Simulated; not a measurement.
# KBr (model cell, started as zinc blende): from the cell to its phonons

Wanted: vibrations and spectra of KBr (model cell, started as zinc blende); the cell is already relaxed. After the zone centre comes a 4×4×4 q mesh on a 8×8×8 k mesh.

Program: an electronic-structure code. Level of theory: DFT PBEsol, scalar-relativistic, plane waves, PAW. Results are calculated unless marked as measured.

The structure was built from a prototype and need not be the compound's stable phase.

### Step 1. Set-up

Symmetry: F-43m, No. 216, cubic system. The conventional cell has a = 7.311 Å, b = 7.311 Å, c = 7.311 Å, α = 90.00°, β = 90.00°, γ = 90.00°. Nearest to K lie 4 Br at 3.17 Å. Nearest to Br lie 4 K at 3.17 Å. Farther neighbours and most contacts between anions are not listed.

### Step 2. Linear response at the zone centre

The cell comes from relaxations at this level that are not shown. The zone centre comes first: it holds the modes that light can see, as far as symmetry allows. The response to a homogeneous field gives the Born charges and the dielectric tensor, and its change with displacement the Raman tensors.

Contents of input.yaml:

```yaml
crystal:
  lattice:
    - [0.0, 3.6552659044, 3.6552659044]
    - [3.6552659044, 0.0, 3.6552659044]
    - [3.6552659044, 3.6552659044, 0.0]
  atoms:
    - { symbol: K, position: [0.0, 0.0, 0.0] }
    - { symbol: Br, position: [0.25, 0.25, 0.25] }
kpoints:
  mp_grid: { grid: [8, 8, 8] }
hamiltonian:
  xc: pbesol
scf:
  occupations: { method: fixed }
output:
  eigenvalues: true
phonons:
  method: dfpt
  dielectric: true
  rigid_motions: translations
  raman: true
```

Launch:

```
dft run input.yaml --threads 4 --pin off --max-ram 7168MiB --backend cpu --events-out ev --progress --plain --runs-dir out
```

Numbers of over 12 decimals in the logs are rounded to 6 here.

The program printed:

```text
Engine: dft, x86_64-unknown-linux-gnu
Pseudopotentials: kind: paw
Pseudopotential: K, paw, valence charge 9, recommended cutoff 420 eV (normal), K.paw
Pseudopotential: Br, paw, valence charge 7, recommended cutoff 420 eV (normal), Br.paw
Functional definition: PBEsol
  exchange = pbesol_x
  correlation = pbesol_c
Crystal: 2 atoms, lattice volume = 97.676 Å³
Basis set: ecut = 420 eV, 1917 PW (Γ), exchange–correlation on 72×72×72 points (8 copies of the dense FFT grid, shifted against one another)
Bands: 12, of which v1, the nominal top of the filled ones, is band 8 counted from 1 (7 counted from 0)
Symmetry: 24 space group operations
k-points: 95 of 512 (irreducible under 4 space group operations, time reversal used)
Non-local potential: K, projectors of the file, l = 0: 3, l = 1: 2, l = 2: 2
Non-local potential: Br, projectors of the file, l = 0: 2, l = 1: 2, l = 2: 2
PAW form: soft (Blöchl's): semilocal exchange-correlation on the pseudo side does not see the compensation charge
PAW frozen core: K, regenerated for the run's functional, and the local potential with it (the file was generated under x = pbe(κ = 0.804, μ = 0.219515), c = pbe(β = 0.066725))
PAW frozen core: Br, regenerated for the run's functional, and the local potential with it (the file was generated under x = pbe(κ = 0.804, μ = 0.219515), c = pbe(β = 0.066725))
PAW one-centre angular grid: K, 110 points (default); XC on 64 Gauss nodes
PAW one-centre angular grid: Br, 110 points (default); XC on 64 Gauss nodes
Initial density: superposition of atomic densities (neutral atoms: chi_scale 0, normalization atom), corrected by the library's trained network
Initial wavefunctions: pseudopotential atomic-orbital guess
Functional: x = pbesol(κ = 0.804, μ = 0.123457), c = pbesol(β = 0.046)
SCF iter   1: F=—  HF=-4255.753361 eV  |F-HF|=—  |Δ(HF+E_count)|=         —  Δρ=1.32e-3  dr2=1.00e-3  ethr=1.77e-3  ⟨swp⟩=5.0  Hψ=6218  notcnv=0  defer=181
preconditioner: auto → none  [insulator: Δε(μ)=4.337 eV  Ē_g=14.185 eV  n_scr=14 (ndim 8)  ℏωp=14.1 eV  f_vac=0.290  ε∞_Penn≈2.0]
SCF iter   2: F=—  HF=-4255.752779 eV  |F-HF|=—  |Δ(HF+E_count)|=   5.82e-4  Δρ=5.40e-4  dr2=1.58e-4  ethr=6.27e-6  ⟨swp⟩=2.8  Hψ=3003  notcnv=0  defer=185
SCF iter   3: F=—  HF=-4255.752845 eV  |F-HF|=—  |Δ(HF+E_count)|=   6.56e-5  Δρ=2.00e-4  dr2=2.47e-5  ethr=9.87e-7  ⟨swp⟩=2.0  Hψ=1622  notcnv=0  defer=185
SCF iter   4: F=—  HF=-4255.752850 eV  |F-HF|=—  |Δ(HF+E_count)|=   5.18e-6  Δρ=4.69e-5  dr2=8.42e-7  ethr=1.55e-7  ⟨swp⟩=2.1  Hψ=1701  notcnv=0  defer=157
SCF iter   5: F=—  HF=-4255.752851 eV  |F-HF|=—  |Δ(HF+E_count)|=   1.08e-6  Δρ=4.67e-6  dr2=1.12e-8  ethr=5.26e-9  ⟨swp⟩=2.0  Hψ=1712  notcnv=0  defer=101
SCF iter   6: F=—  HF=-4255.752851 eV  |F-HF|=—  |Δ(HF+E_count)|=   1.19e-7  Δρ=6.32e-7  dr2=2.85e-10  ethr=6.98e-11  ⟨swp⟩=2.0  Hψ=1878  notcnv=0  defer=104
SCF iter   7: F=-4255.752851 eV  HF=-4255.752851 eV  |F-HF|=3.00e-11  |Δ(HF+E_count)|=  1.44e-10  Δρ=1.05e-7  dr2=1.15e-11  ethr=1.00e-12  ⟨swp⟩=10.5  Hψ=8481  notcnv=0
SCF 1 converged in 7 iterations: F = -4255.752851 eV  dr2 = 1.15e-11
  greatest PAW one-centre occupation: 0.987 electrons in one spin orbital (limit 2), on the K atom at site 0 (counted from 0), in its partial waves of l = 0
DFPT response loops at Γ: preconditioner auto → none (the input reference at scf.mixing.eps_inf says where Resta's filter doesn't serve); β = 0.50; Broyden in place of MSR1
── the response to a field inside a basis, on 8×8×8 k-points: an SCF that follows is theirs, and a resumed run solves both again ──
Bands: 9, of which v1, the nominal top of the filled ones, is band 8 counted from 1 (7 counted from 0)
k-points: 60 of 512 (irreducible under 6 space group operations, time reversal used)
Initial density: handed on by an earlier stage of this run
Initial wavefunctions: pseudopotential atomic-orbital guess (no wavefunctions were taken with the density)
Eigensolver: Dense (60 Hₖ)
SCF iter   1: F=—  HF=-4255.751769 eV  |F-HF|=—  |Δ(HF+E_count)|=         —  Δρ=2.80e-5  dr2=1.45e-7  ethr=1.00e-1
preconditioner: auto → none  [insulator: Δε(μ)=4.402 eV  Ē_g=12.655 eV  n_scr=14 (ndim 8)  ℏωp=14.1 eV  f_vac=0.291  ε∞_Penn≈2.2]
SCF iter   2: F=—  HF=-4255.751770 eV  |F-HF|=—  |Δ(HF+E_count)|=   1.20e-6  Δρ=1.38e-5  dr2=3.34e-8  ethr=9.07e-10
SCF iter   3: F=—  HF=-4255.751770 eV  |F-HF|=—  |Δ(HF+E_count)|=   4.15e-7  Δρ=8.83e-7  dr2=4.64e-10  ethr=2.09e-10
SCF iter   4: F=-4255.751770 eV  HF=-4255.751770 eV  |F-HF|=3.64e-11  |Δ(HF+E_count)|=  7.98e-10  Δρ=1.93e-7  dr2=2.44e-11  ethr=2.90e-12
SCF 1 converged in 4 iterations: F = -4255.751770 eV  dr2 = 2.44e-11
DFPT response loops at Γ: mixed as the last ones told, above
DFPT response loops at Γ: mixed as the last ones told, above
DFPT response loops at Γ: mixed as the last ones told, above
SCF converged after 7 iterations
Free energy (F): -4255.752851 eV
Harris-Foulkes:  -4255.752851 eV  (|F-HF|=3.00e-11)
Internal energy: -4255.752851 eV  (E = F + TS)
E sigma→0 (E₀):  -4255.752851 eV
Fermi energy:    -1.064511 eV
--- Per-component energies (eV) ---
  E_band       = -163.563997
  E_kinetic    = 387.956599
  E_local      = -1036.147487  (includes V_loc(G=0)·N_el)
  E_nonlocal   = 84.066057
  E_hartree    = 354.849522
  E_xc         = -395.615894
  E_vxc        = -268.205581  (∫ρ·V_xc dr)
  E_paw        = -2964.542162  (= ΣΔE_a)
  E_vpaw       = -40.932635  (= ΣTr[D̂ρ^β])
  E_aug_tail   = -0.000004  (compensation charges beyond the density's cutoff)
  E_ewald      = -686.519638
  E_core_change = 0.200155  (= ΣΔE_core)
  E_smearing   = -0.000000  (= −TS)
  E_closure    = 0.000000  (closes the sum)
  Σ components = -4255.752851   (vs F -4255.752851, Δ=0.00e0)
--- Band table (eV; the first three rows and the last of 95) ---
  k-point 0: bands = [... 4 lower, -12.2016, -1.0849, -1.0849, -1.0849, 3.2706, 7.5783, 7.5783, 8.5980]
  k-point 1: bands = [... 4 lower, -12.1638, -1.1577, -1.0819, -1.0819, 3.5278, 7.4065, 7.4065, 8.4226]
  k-point 2: bands = [... 4 lower, -12.0839, -1.3073, -1.0751, -1.0751, 4.1737, 7.2204, 7.2204, 7.6536]
  k-point 94: bands = [... 4 lower, -11.9124, -1.3390, -1.2743, -1.0854, 5.3275, 6.1595, 7.8322, 7.9096]
--- Phonons (Γ-DFPT): 2 representative perturbations + reference, on 95 of 512 k-points (Σ response iterations 6) ---
  k mesh reduced under 4 symmetry operations, with k and −k counted as one. Each operation leaves every solved perturbation unchanged. A smaller set is not considered because the run solves the response to a homogeneous field
  ASR residual: 5.965e-5 → 0.000e0 eV/Å²; symmetrization residual: 4.686e-7 eV/Å²
  ASR residual per site (eV/Å²): 4.54e-5 5.96e-5
  Γ frequencies (cm⁻¹): 0.00 0.00 0.00 119.24 119.24 119.24
  ε∞ (high-frequency dielectric tensor):
        2.080268     0.000000    -0.000000
       -0.000000     2.080268    -0.000000
        0.000000    -0.000000     2.080268
  ε⁰ (static dielectric tensor: ions relaxed, cell fixed):
        3.517026     0.000000    -0.000000
        0.000000     3.517026     0.000000
        0.000000     0.000000     3.517026
  ε⁰ − ε∞ (ionic part):
        1.436758     0.000000    -0.000000
        0.000000     1.436758     0.000000
       -0.000000     0.000000     1.436758
  softest optical mode at Γ: 119.24 cm⁻¹; the repairs (sum rule, projections) moved no ω² at Γ by more than (0.58 cm⁻¹)²
  Born effective charges Z* (e; rows j = field, columns β = displacement):
    site 0:
         1.03174    0.00000   -0.00000
         0.00000    1.03174   -0.00000
         0.00000   -0.00000    1.03174
    site 1:
        -1.03174   -0.00000    0.00000
        -0.00000   -1.03174    0.00000
         0.00000    0.00000   -1.03174
  Z* charge neutrality: 2.988e-5 e pre-enforcement
  k-mesh period / interband length: 41.4 Å / 1.18 Å = 35.02 at k = (0.0000, 0.0000, 0.0000), direct gap 4.355 eV — 14 or more, which is no proof of convergence
  Raman tensors (in the event stream and the table raman_tensors.tsv): an entry may err by 1.4e-3 Å², one of the second-order susceptibility by 3.2e-3 pm/V (basis, points and sum rule); their sum over the sites missed zero by 7.406e-5 Å² ahead of its enforcement
  optical modes at Γ without the LO–TO term, one row a degenerate level:
      ω (cm⁻¹)  modes    IR ((D/Å)²/amu)  static Raman (Å⁴/amu)  depolarisation
        119.24      3             2.8064                 1.4188           0.750
  optical modes at Γ + LO–TO along q̂ = [1.0000, 0.0000, 0.0000]:
      ω (cm⁻¹)  modes    IR ((D/Å)²/amu)  static Raman (Å⁴/amu)  depolarisation
        119.24      2             1.8709                 0.9459           0.750
        155.04      1             0.9355                 0.2142           0.750
  optical modes at Γ + LO–TO along q̂ = [0.0000, 1.0000, 0.0000]:
      ω (cm⁻¹)  modes    IR ((D/Å)²/amu)  static Raman (Å⁴/amu)  depolarisation
        119.24      2             1.8709                 0.9459           0.750
        155.04      1             0.9355                 0.2142           0.750
  optical modes at Γ + LO–TO along q̂ = [0.0000, 0.0000, 1.0000]:
      ω (cm⁻¹)  modes    IR ((D/Å)²/amu)  static Raman (Å⁴/amu)  depolarisation
        119.24      2             1.8709                 0.9459           0.750
        155.04      1             0.9355                 0.2142           0.750
```

It took 59 s on 4 threads of Intel Xeon Platinum 8259CL at 2.50GHz (Skylake/Cascade Lake), shared host; peak memory 1.2 GiB; 3.7 min of CPU time.

This step gave:

* gap on the k-mesh: 4.335 eV
* volume per atom: 48.84 Å³
* sum-rule residual before enforcement: 5.96e-5 eV/Å²
* miss of the charge sum rule: 2.99e-5 e
* point group: -43m
* highest optical mode at the zone centre (no LO-TO term): 119.2 cm⁻¹
* lowest optical zone-centre mode: 119.2 cm⁻¹
* mean high-frequency dielectric constant: 2.080
* largest Born charge (third of the trace): 1.032 e
* mean static dielectric constant: 3.517
* top of the zone-centre spectrum with the field: 155.0 cm⁻¹

Without the LO-TO term. Patterns of degenerate modes are one choice out of their space. Modes at Γ, with each element's share of the kinetic energy:

```
mode  frequency (cm⁻¹)  symmetry  K %  Br %
   1               0.0  acoustic   33    67
   2               0.0  acoustic   33    67
   3               0.0  acoustic   33    67
   4             119.2        T2   67    33
   5             119.2        T2   67    33
   6             119.2        T2   67    33
```

Displacements in mode 4 (119.2 cm⁻¹), the largest set to 1:
```
K1   0.00  1.00  0.00
Br2  0.00 -0.49  0.00
```

Optical modes at the zone centre, without and with the macroscopic field of the longitudinal modes; each column is sorted by frequency, so a row need not hold one and the same mode. Modes with and without the field, by row:

```
rank among optical modes  no field (cm⁻¹)  q along (1, 0, 0) (cm⁻¹)
                       1            119.2                     119.2
                       2            119.2                     119.2
                       3            119.2                       155
```

Born charge (rows field, columns displacement) (e), principal values of the symmetric part by kind of site:

```
atom  atoms with these values    low  middle   high   mean
  K1                        1   1.03    1.03   1.03   1.03
 Br2                        1  -1.03   -1.03  -1.03  -1.03
```

In full for K1:

```
1.03 0.00 0.00
0.00 1.03 0.00
0.00 0.00 1.03
```

High-frequency dielectric tensor:

```
2.08 0.00 0.00
0.00 2.08 0.00
0.00 0.00 2.08
```

Static dielectric tensor (ions relaxed, fixed cell):

```
3.52 0.00 0.00
0.00 3.52 0.00
0.00 0.00 3.52
```

Transverse modes. Infrared lines, with heights relative to the strongest:

```
position (cm⁻¹)  label  relative intensity
            119     T2                 100
```

Activity x (w_L - w)^4 (n + 1)/w, 532 nm, 300 K; modes without the macroscopic field alone. Raman lines, with heights relative to the strongest:

```
position (cm⁻¹)  label  relative intensity
            119     T2                 100
```

Static second-order susceptibility (pm/V), twice the coefficient d of second-harmonic generation. Second order susceptibility, by row:

```
field along  xx  yy  zz    yz    xz    xy
          x   0   0   0  1.76     0     0
          y   0   0   0     0  1.76     0
          z   0   0   0     0     0  1.76
```

Before it was imposed, the acoustic sum rule was missed by 6.0e-5 eV/Å² and the charge sum rule by 3.0e-5 e. Small misses are needed for a sound result but don't prove that mesh and cutoff are converged. The lowest optical mode is real, 119 cm⁻¹.

[end of part 1 of 2]

[Logs are printed without paths, hosts, clocks, repeated set-up lines and the standing remarks that a program may print on its own settings, such as how far it seeks lower states.]

[Hosts, paths, dates, database ids (printed as entryN), source tags and the programs' standing remarks are cut or masked in the printed files.]
